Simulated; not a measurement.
# Simulated STM of Ir(110)-(2x1)-As, longbridge site, part 2 of 4

What would an STM show on Ir(110)-(2x1)-As, longbridge site at several biases?

Plane-wave DFT, PBE, built-in PAW (the session's first sound run).

So far, work function, upper face (eV): step 2 (relaxing the slab) 4.41.

## (3) Images and spectra

This step: plane-wave DFT, PBE, built-in PAW; Tersoff-Hamann images.

In the Tersoff-Hamann model the current follows the density of the states between the Fermi level and the bias, at the tip's place. That density is a faint tail, so the mesh is dense, empty bands are added and converged tightly, and narrow windows give the spectrum.

Input file input.yaml:

```yaml
crystal:
  lattice:
    - [3.84, 0.0, 0.0]
    - [0.0, 5.4305800795, 0.0]
    - [0.0, 0.0, 24.2592407916]
  atoms:
    - { symbol: Ir, position: [0.0, 0.0, 0.3503819461] }
    - { symbol: Ir, position: [0.0, 0.5, 0.3503819461] }
    - { symbol: Ir, position: [0.5, 0.25, 0.4063459819] }
    - { symbol: Ir, position: [0.5, 0.75, 0.4063459819] }
    - { symbol: Ir, position: [0.0, 0.0, 0.461207398] }
    - { symbol: Ir, position: [0.0, 0.5, 0.4605030433] }
    - { symbol: Ir, position: [0.5, 0.2527950335, 0.5194926035] }
    - { symbol: Ir, position: [0.5, 0.7472049665, 0.5194926035] }
    - { symbol: Ir, position: [0.0, 0.0, 0.5735051888] }
    - { symbol: Ir, position: [0.0, 0.5, 0.5704714755] }
    - { symbol: As, position: [0.5, 0.0, 0.6313501386] }
kpoints:
  mp_grid: { grid: [16, 12, 1] }
hamiltonian:
  xc: pbe
scf:
  occupations: { method: fermi_dirac, width: 0.05 }
  convergence: { dr2_threshold: 1.0e-09 }
  n_extra_bands: 23
efield:
  axis: 3
  dipole_correction: true
  ramp_position: 0.97
  ramp_width: 0.06
output:
  band_densities:
    - { e_range: [-0.05, 0] }
    - { e_range: [-0.4, 0] }
    - { e_range: [-1.2, 0] }
    - { e_range: [0, 0.05] }
    - { e_range: [0, 0.4] }
    - { e_range: [0, 1.2] }
    - { e_range: [-2.0, -1.8] }
    - { e_range: [-1.8, -1.6] }
    - { e_range: [-1.6, -1.4] }
    - { e_range: [-1.4, -1.2] }
    - { e_range: [-1.2, -1.0] }
    - { e_range: [-1.0, -0.8] }
    - { e_range: [-0.8, -0.6] }
    - { e_range: [-0.6, -0.4] }
    - { e_range: [-0.4, -0.2] }
    - { e_range: [-0.2, 0.0] }
    - { e_range: [0.0, 0.2] }
    - { e_range: [0.2, 0.4] }
    - { e_range: [0.4, 0.6] }
    - { e_range: [0.6, 0.8] }
    - { e_range: [0.8, 1.0] }
    - { e_range: [1.0, 1.2] }
    - { e_range: [1.2, 1.4] }
    - { e_range: [1.4, 1.6] }
    - { e_range: [1.6, 1.8] }
    - { e_range: [1.8, 2.0] }
  band_residual_tolerance: 0.0001
  dos: { projected: true, e_range: [-5, 4] }
  write_potential: true
  write_density: true
  volumetric_format: npy
```

Started as:

```sh
dft run input.yaml --threads 4 --pin off --max-ram 6144MiB --backend cpu --events-out ev --progress --plain --runs-dir out
```

Numbers of over 12 decimals in the logs are rounded to 6 here.

The program printed:

```text
[...]
Crystal: 11 atoms, lattice volume = 505.888 Å³
Basis set: ecut = 420 eV, 9923 PW (Γ)
Bands: 116, of which v1, the nominal top of the filled ones, is band 93 counted from 1 (92 counted from 0)
Symmetry: 4 space group operations
[...]
k-points: 63 of 192
[...]
SCF iter   1: F=—  HF=-124203.142276 eV  |F-HF|=—  |Δ(HF+E_count)|=         —  Δρ=7.85e-3  dr2=1.51e0  ethr=1.77e-3  p=0.080 e·Å  D=2.85e-2 V/Å  ΔV_dip=-0.69 eV  dr2_dipole=4.15e-1  V_vac-E_F(+/−)=4.16/4.85 eV  ⟨swp⟩=7.8  Hψ=30607  notcnv=0  defer=326
[...]
SCF iter  10: F=-124203.111421 eV  HF=-124203.111421 eV  |F-HF|=6.11e-10  |Δ(HF+E_count)|=   1.26e-8  Δρ=3.11e-7  dr2=9.56e-10  ethr=1.00e-12  p=0.064 e·Å  D=2.29e-2 V/Å  ΔV_dip=-0.56 eV  dr2_dipole=4.09e-11  V_vac-E_F(+/−)=4.38/4.93 eV  ⟨swp⟩=18.4  Hψ=36604  notcnv=0
SCF 1 converged in 10 iterations: F = -124203.111421 eV  dr2 = 9.56e-10
[...]
NSCF: frozen V_eff on 4 k-points
efield: sawtooth ramp at fractional position 0.9700 (kept from the solve that this one continues, or follows in the run), width 0.0600; the density the first Hamiltonian is built on has a dipole p = 0.064 e·Å; the dipole correction subtracts the counter field D = 2.29e-2 V/Å, which shifts the + side's vacuum level by -0.56 eV against the − side's; the planar-averaged density in the ramp window peaks in size at 2.4e-6 e/Å³
[...]
SCF converged after 10 iterations
Free energy (F): -124203.111421 eV
[...]
Internal energy: -124202.998742 eV  (E = F + TS)
E sigma→0 (E₀):  -124203.055081 eV
Entropy (-TS):   -0.112679 eV (-10.244 meV/atom)
Fermi energy:    4.480340 eV
Dipole field:    D = 0.022910 V/Å  (p = 0.064051 e·Å, saw-weighted, corrected)
Work function:   Φ+ = 4.3758 eV   Φ− = 4.9316 eV
[...]
--- Band table (eV; the first three rows and the last of 63) ---
  k-point 0: bands = [... 89 lower, 4.4585, 4.4868, 4.6685, 4.9627, 5.0132, 5.0881, 5.2069, 5.2729, ... 19 higher]
  k-point 1: bands = [... 89 lower, 4.4216, 4.5337, 4.6849, 4.8985, 4.9688, 5.1372, 5.1576, 5.2079, ... 19 higher]
  k-point 2: bands = [... 89 lower, 4.3470, 4.5668, 4.6682, 4.7311, 4.8009, 5.0221, 5.0915, 5.1231, ... 19 higher]
  k-point 62: bands = [... 89 lower, 3.4537, 3.5628, 3.7139, 4.1602, 4.2517, 4.2736, 4.5506, 4.7343, ... 19 higher]
--- Band densities, each state counted as filled ---
  window                                       electrons  max residual (eV)  cut levels
  e_range: [-0.05, 0]                           0.645833             4.3e-6           0
  e_range: [-0.4, 0]                            5.218750             4.3e-6           0
  e_range: [-1.2, 0]                           14.927083             4.3e-6           0
  e_range: [0, 0.05]                            0.697917             6.8e-6           0
  e_range: [0, 0.4]                             6.104167             3.9e-5           0
  e_range: [0, 1.2]                            16.708333             3.9e-5           0
  e_range: [-2, -1.8]                           2.520833             2.3e-6           0
  e_range: [-1.8, -1.6]                         2.375000             2.6e-6           0
  e_range: [-1.6, -1.4]                         2.572917             2.6e-6           0
  e_range: [-1.4, -1.2]                         2.843750             2.6e-6           0
  e_range: [-1.2, -1]                           2.697917             2.5e-6           0
  e_range: [-1, -0.8]                           2.479167             2.5e-6           0
  e_range: [-0.8, -0.6]                         2.093750             2.5e-6           0
  e_range: [-0.6, -0.4]                         2.437500             2.6e-6           0
  e_range: [-0.4, -0.2]                         2.447917             2.7e-6           0
  e_range: [-0.2, 0]                            2.770833             4.3e-6           0
  e_range: [0, 0.2]                             2.875000             3.0e-5           0
  e_range: [0.2, 0.4]                           3.229167             3.9e-5           0
  e_range: [0.4, 0.6]                           2.697917             3.5e-5           0
  e_range: [0.6, 0.8]                           3.010417             3.5e-5           0
  e_range: [0.8, 1]                             2.833333             3.5e-5           0
  e_range: [1, 1.2]                             2.062500             3.2e-5           0
  e_range: [1.2, 1.4]                           1.052083             3.4e-5           0
  e_range: [1.4, 1.6]                           1.041667             3.2e-5           0
  e_range: [1.6, 1.8]                           0.843750             2.4e-5           0
  e_range: [1.8, 2]                             1.031250             2.2e-5           0
```

Wall time 2.6 min (4 threads of Arm Neoverse V2, shared host); peak memory 4 GiB; 10 min of CPU time.

The column dr2 measures how far the density is from self-consistency, as an energy; F and HF (Harris–Foulkes) agree once it is small.

This step gave:

| Property | Result |
| --- | --- |
| energy at zero smearing | -124203.0551 eV |
| work function, upper face | 4.376 eV |
| work function, lower face | 4.932 eV |
| dipole along the normal | 0.06405 e·Å |
| decay constant at -0.05 V | 1.160 Å⁻¹ |
| decay constant at -0.4 V | 1.211 Å⁻¹ |
| decay constant at -1.2 V | 1.240 Å⁻¹ |
| decay constant at +0.05 V | 1.206 Å⁻¹ |
| decay constant at +0.4 V | 1.114 Å⁻¹ |
| decay constant at +1.2 V | 1.072 Å⁻¹ |
| step between the vacuum levels | -0.5558 eV |

Tip height over the top atom over a1 and a2. Constant current at the density 7.071e-05 e/Å^3, sample bias +0.4 V.

Ten even steps from '_' (2.66 Å) to '@' (3.32 Å):
```
------==++****##%%%%@@@@@@@@@@@@@@@@%%%%##****++==----
::----==++++**####%%%%@@@@@@@@@@@@%%%%####**++++==----
::::----==++****####%%%%%%%%%%%%%%%%####****++==----::
..::::----==++++****######%%%%######****++++==----::::
......::::--====++++****************++++====--::::....
____....::::----====++++++++++++++++====----::::....__
______......::::------============------::::......____
__________......::::::::--------::::::::......________
______________........::::::::::::........____________
________________........................______________
______________........::::::::::::........____________
__________......::::::::--------::::::::......________
______......::::------============------::::......____
____....::::----====++++++++++++++++====----::::....__
......::::--====++++****************++++====--::::....
..::::----==++++****######%%%%######****++++==----::::
::::----==++****####%%%%%%%%%%%%%%%%####****++==----::
::----==++++**####%%%%@@@@@@@@@@@@%%%%####**++++==----
------==++****##%%%%@@@@@@@@@@@@@@@@%%%%##****++==----
------==++**####%%%%@@@@@@@@@@@@@@@@%%%%####**++==----
```
Columns: a1 from 0 to 0.963; rows upwards: a2 from 0 to 0.95.

Tip height over the top atom over a1 and a2. Constant current at the density 3.153e-06 e/Å^3, sample bias +1.2 V.

Values in Å, 12 rows by 16 columns, each cell a mean:
```
5.05 5.05 5.06 5.08 5.10 5.11 5.12 5.13 5.13 5.13 5.12 5.11 5.09 5.07 5.06 5.05
5.02 5.02 5.03 5.05 5.07 5.08 5.09 5.10 5.10 5.10 5.09 5.08 5.06 5.04 5.03 5.02
4.97 4.97 4.98 5.00 5.02 5.03 5.05 5.05 5.05 5.05 5.04 5.03 5.01 4.99 4.98 4.97
4.90 4.90 4.92 4.93 4.95 4.97 4.98 4.99 4.99 4.98 4.97 4.96 4.94 4.92 4.91 4.90
4.84 4.85 4.86 4.88 4.90 4.91 4.92 4.93 4.93 4.93 4.92 4.91 4.89 4.87 4.86 4.85
4.81 4.82 4.83 4.85 4.86 4.88 4.89 4.90 4.90 4.90 4.89 4.87 4.86 4.84 4.82 4.82
4.83 4.83 4.84 4.86 4.88 4.89 4.91 4.92 4.92 4.91 4.90 4.89 4.87 4.85 4.84 4.83
4.88 4.88 4.89 4.91 4.93 4.94 4.96 4.96 4.97 4.96 4.95 4.94 4.92 4.90 4.89 4.88
4.94 4.94 4.95 4.97 4.99 5.00 5.02 5.02 5.03 5.02 5.01 5.00 4.98 4.96 4.95 4.94
5.00 5.01 5.02 5.03 5.05 5.06 5.08 5.08 5.09 5.08 5.07 5.06 5.04 5.03 5.01 5.00
5.04 5.04 5.05 5.07 5.09 5.10 5.11 5.12 5.12 5.12 5.11 5.10 5.08 5.06 5.05 5.04
5.06 5.06 5.07 5.09 5.10 5.12 5.13 5.14 5.14 5.13 5.13 5.11 5.10 5.08 5.07 5.06
```
Columns: a1 from 0 to 0.963; rows upwards: a2 from 0 to 0.95.

Tip height over the top atom over a1 and a2. Constant current at the density 2.580e-05 e/Å^3, sample bias -0.4 V.

Ten even steps from '_' (2.42 Å) to '@' (3.40 Å):
```
----====++**##%%%%@@@@@@@@@@@@@@@@@@@@%%%%##**++====--
::----==++**####%%%%@@@@@@@@@@@@@@@@%%%%####**++==----
::::--==++++**####%%%%%%%%@@@@%%%%%%%%####**++++==--::
::::::--==++++**######%%%%%%%%%%%%######**++++==--::::
....::::--==++++******############******++++==--::::..
......::::--====++++++************++++++====--::::....
______....::------======++++++++======------::....____
________....::::::--------------------::::::....______
__________......::::::::::----::::::::::......________
____________......::::::::::::::::::::......__________
__________......::::::::::----::::::::::......________
________....::::::--------------------::::::....______
______....::------======++++++++======------::....____
......::::--====++++++************++++++====--::::....
....::::--==++++******############******++++==--::::..
::::::--==++++**######%%%%%%%%%%%%######**++++==--::::
::::--==++++**####%%%%%%%%@@@@%%%%%%%%####**++++==--::
::----==++**####%%%%@@@@@@@@@@@@@@@@%%%%####**++==----
----====++**##%%%%@@@@@@@@@@@@@@@@@@@@%%%%##**++====--
----==++****##%%%%@@@@@@@@@@@@@@@@@@@@%%%%##****++==--
```
Columns: a1 from 0 to 0.963; rows upwards: a2 from 0 to 0.95.

Tip height over the top atom over a1 and a2. Constant current at the density 6.216e-07 e/Å^3, sample bias -1.2 V.

Ten even steps from '0' (4.65 Å) to '9' (5.23 Å):
```
677778889999999999998887777
666777888899999999888877766
666667778888888888887776666
555556667777888877776665555
444455566666777766666555444
333334445555566555554443333
222223334444444444443332222
011112222333333333322221111
000001112222222222221110000
000000111222222222211100000
000001112222222222221110000
011112222333333333322221111
222223334444444444443332222
333334445555566555554443333
444455566666777766666555444
555556667777888877776665555
666667778888888888887776666
666777888899999999888877766
677778889999999999998887777
777778889999999999998887777
```
Columns: a1 from 0 to 0.963; rows upwards: a2 from 0 to 0.95.

Density over a1 and a2. Constant height 5 Å over the top atom, sample bias +0.4 V.

Values in units of 1e-6 e/Å³, 12 rows by 16 columns, each cell a mean:
```
0.9 0.9 0.9 0.9 1.0 1.0 1.1 1.1 1.1 1.1 1.1 1.0 1.0 0.9 0.9 0.9
0.8 0.8 0.9 0.9 0.9 1.0 1.0 1.0 1.0 1.0 1.0 1.0 0.9 0.9 0.8 0.8
0.8 0.8 0.8 0.8 0.8 0.9 0.9 0.9 0.9 0.9 0.9 0.9 0.8 0.8 0.8 0.8
0.7 0.7 0.7 0.7 0.8 0.8 0.8 0.8 0.8 0.8 0.8 0.8 0.7 0.7 0.7 0.7
0.6 0.6 0.7 0.7 0.7 0.7 0.7 0.7 0.7 0.7 0.7 0.7 0.7 0.7 0.7 0.6
0.6 0.6 0.6 0.6 0.7 0.7 0.7 0.7 0.7 0.7 0.7 0.7 0.7 0.6 0.6 0.6
0.6 0.6 0.6 0.7 0.7 0.7 0.7 0.7 0.7 0.7 0.7 0.7 0.7 0.7 0.6 0.6
0.7 0.7 0.7 0.7 0.7 0.7 0.8 0.8 0.8 0.8 0.8 0.7 0.7 0.7 0.7 0.7
0.7 0.7 0.7 0.8 0.8 0.8 0.9 0.9 0.9 0.9 0.8 0.8 0.8 0.8 0.7 0.7
0.8 0.8 0.8 0.9 0.9 0.9 1.0 1.0 1.0 1.0 1.0 0.9 0.9 0.8 0.8 0.8
0.8 0.9 0.9 0.9 1.0 1.0 1.0 1.1 1.1 1.1 1.0 1.0 1.0 0.9 0.9 0.9
0.9 0.9 0.9 1.0 1.0 1.1 1.1 1.1 1.1 1.1 1.1 1.0 1.0 0.9 0.9 0.9
```
Columns: a1 from 0 to 0.963; rows upwards: a2 from 0 to 0.95.

Local density of states 4 A over the top atom against energy, zero at the Fermi level; values in e/(Å³ eV):

| energy (eV) | mean over the cell | over As (atom 11) | over Ir (atom 9) |
| --- | --- | --- | --- |
| -1.90 | 1.2e-6 | 3.5e-6 | 9.2e-7 |
| -1.70 | 1.9e-6 | 6.2e-6 | 9.0e-7 |
| -1.50 | 3.9e-6 | 1.3e-5 | 2.3e-6 |
| -1.30 | 6.3e-6 | 1.8e-5 | 5.7e-6 |
| -1.10 | 6.5e-6 | 1.6e-5 | 6.6e-6 |
| -0.90 | 7.9e-6 | 1.9e-5 | 8.7e-6 |
| -0.70 | 5.5e-6 | 1.2e-5 | 6.8e-6 |
| -0.50 | 6.0e-6 | 1.4e-5 | 6.5e-6 |
| -0.30 | 5.7e-6 | 1.3e-5 | 5.0e-6 |
| -0.10 | 5.7e-6 | 1.2e-5 | 5.1e-6 |
| -0.03 | 7.2e-6 | 1.4e-5 | 6.5e-6 |
| 0.03 | 5.1e-6 | 9.2e-6 | 4.3e-6 |
| 0.10 | 1.6e-5 | 3.4e-5 | 1.9e-5 |
| 0.30 | 2.2e-5 | 3.0e-5 | 1.9e-5 |
| 0.50 | 2.7e-5 | 4.8e-5 | 3.0e-5 |
| 0.70 | 3.7e-5 | 6.2e-5 | 4.5e-5 |
| 0.90 | 1.4e-5 | 1.7e-5 | 1.2e-5 |
| 1.10 | 1.8e-5 | 2.6e-5 | 1.9e-5 |
| 1.30 | 1.1e-5 | 1.1e-5 | 8.6e-6 |
| 1.50 | 2.1e-5 | 3.3e-5 | 2.8e-5 |
| 1.70 | 6.1e-5 | 1.1e-4 | 8.1e-5 |
| 1.90 | 1.6e-4 | 2.7e-4 | 2.0e-4 |

States from 0 to 1.2 eV. Table of planar mean of the window's density by height over the top atom:

| height over the top atom (Å) | planar mean of the window's density (e/Å³) |
| --- | --- |
| 1.50 | 0.00563 |
| 1.75 | 0.00331 |
| 2.00 | 0.00194 |
| 2.25 | 0.00113 |
| 2.50 | 6.7e-4 |
| 2.75 | 3.9e-4 |
| 3.00 | 2.3e-4 |
| 3.25 | 1.3e-4 |
| 3.50 | 7.9e-5 |
| 3.75 | 4.6e-5 |
| 4.00 | 2.7e-5 |
| 4.25 | 1.6e-5 |
| 4.50 | 9.2e-6 |
| 4.75 | 5.4e-6 |
| 5.00 | 3.2e-6 |
| 5.25 | 1.8e-6 |
| 5.50 | 1.1e-6 |
| 5.75 | 6.4e-7 |
| 6.00 | 3.8e-7 |
| 6.25 | 2.2e-7 |
| 6.50 | 1.3e-7 |
| 6.75 | 7.7e-8 |
| 7.00 | 4.5e-8 |

Projected DOS per atom over height of the atomic layer and energy from the Fermi level. Layers: Ir2 Ir2 Ir2 Ir2 Ir2 As from below.

Ten even steps from '_' (0.11 states/eV) to '@' (2.03 states/eV), each cell a mean:
```
____________
________..__
________..::
________..::
__..____....
....__....--
..::::::::::
++****++==++
%%**##++++--
@@**++++**::
%%++--++++..
##==--==++..
%%++++++**::
%%--++==**::
@@--==--**..
**----==++::
##++==++**--
@@%%%%%%%%--
##**##****--
++++++++**::
==**==++**::
++##==++**::
```
Columns: height of the atomic layer (Å) from 8.5 to 15.3 (not evenly spaced); rows upwards: energy from the Fermi level (eV) from -4.97 to 3.92.

Band density in the cb plane at fractional x = 0.500, with atoms of Ir and As within 0.2 Å of it.

Ten steps, logarithmic in the rise over the least value, from '0' (-0.05 × 1e-2 Å⁻³) to '9' (2.71 × 1e-2 Å⁻³), each cell a mean:
```
22333334565432345553334324543222222222222222
22333356788643578875433444443222222222222222
22223468999854688897533344332222222222222222
22222479999954799997532333322222222222222222
22222358998743688876432232222222222222222222
22233346776433467764333222222222222222222222
22333334554322334543333322222222222222222222
22233335665322345553333322222222222222222222
22223357887533578875333222222222222222222222
22222468999854799887432333222222222222222222
22223479999954798997532333332222222222222222
22233467899743678886433444433222222222222222
22333345677533457764334444443222222222222222
22333334454322234543234203543222222222222222
```
Columns run along c (16.0 Å, from fractional 0.27 to 0.93 of the cell), rows up along b (5.4 Å). Atoms in or near the plane, at fractional coordinates: Ir at (0.41, 0.25), Ir at (0.41, 0.75), Ir at (0.52, 0.25), Ir at (0.52, 0.75), As at (0.63, 0.00).

Band density in the cb plane at fractional x = 0.500, with atoms of Ir and As within 0.2 Å of it.

Ten steps, logarithmic in the rise over the least value, from '0' (-0.01 Å⁻³) to '9' (0.25 Å⁻³), each cell a mean:
```
22333334555332345543333324543222222222222222
22333356887643567765433445443222222222222222
22233468989854688897533444432222222222222222
22223479999854899898533333322222222222222222
22233457888744687876432333222222222222222222
22333345676533456754333332222222222222222222
22333333444322334443233332222222222222222222
22333334555432345543333332222222222222222222
22333356787643567875333332222222222222222222
22233468989854798887432333322222222222222222
22223479999854798898533344332222222222222222
22233468888743578787433444433222222222222222
22333345676433456654333444543222222222222222
22333333444322334433233303543222222222222222
```
Columns run along c (16.0 Å, from fractional 0.27 to 0.93 of the cell), rows up along b (5.4 Å). Atoms in or near the plane, at fractional coordinates: Ir at (0.41, 0.25), Ir at (0.41, 0.75), Ir at (0.52, 0.25), Ir at (0.52, 0.75), As at (0.63, 0.00).

(Continued in part 3 of 4.)

[Logs are printed without paths, hosts, clocks, repeated set-up lines and the standing remarks that a program may print on its own settings, such as how far it seeks lower states.]

[Hosts, paths, dates, database ids (printed as entryN), source tags and the programs' standing remarks are cut or masked in the printed files.]
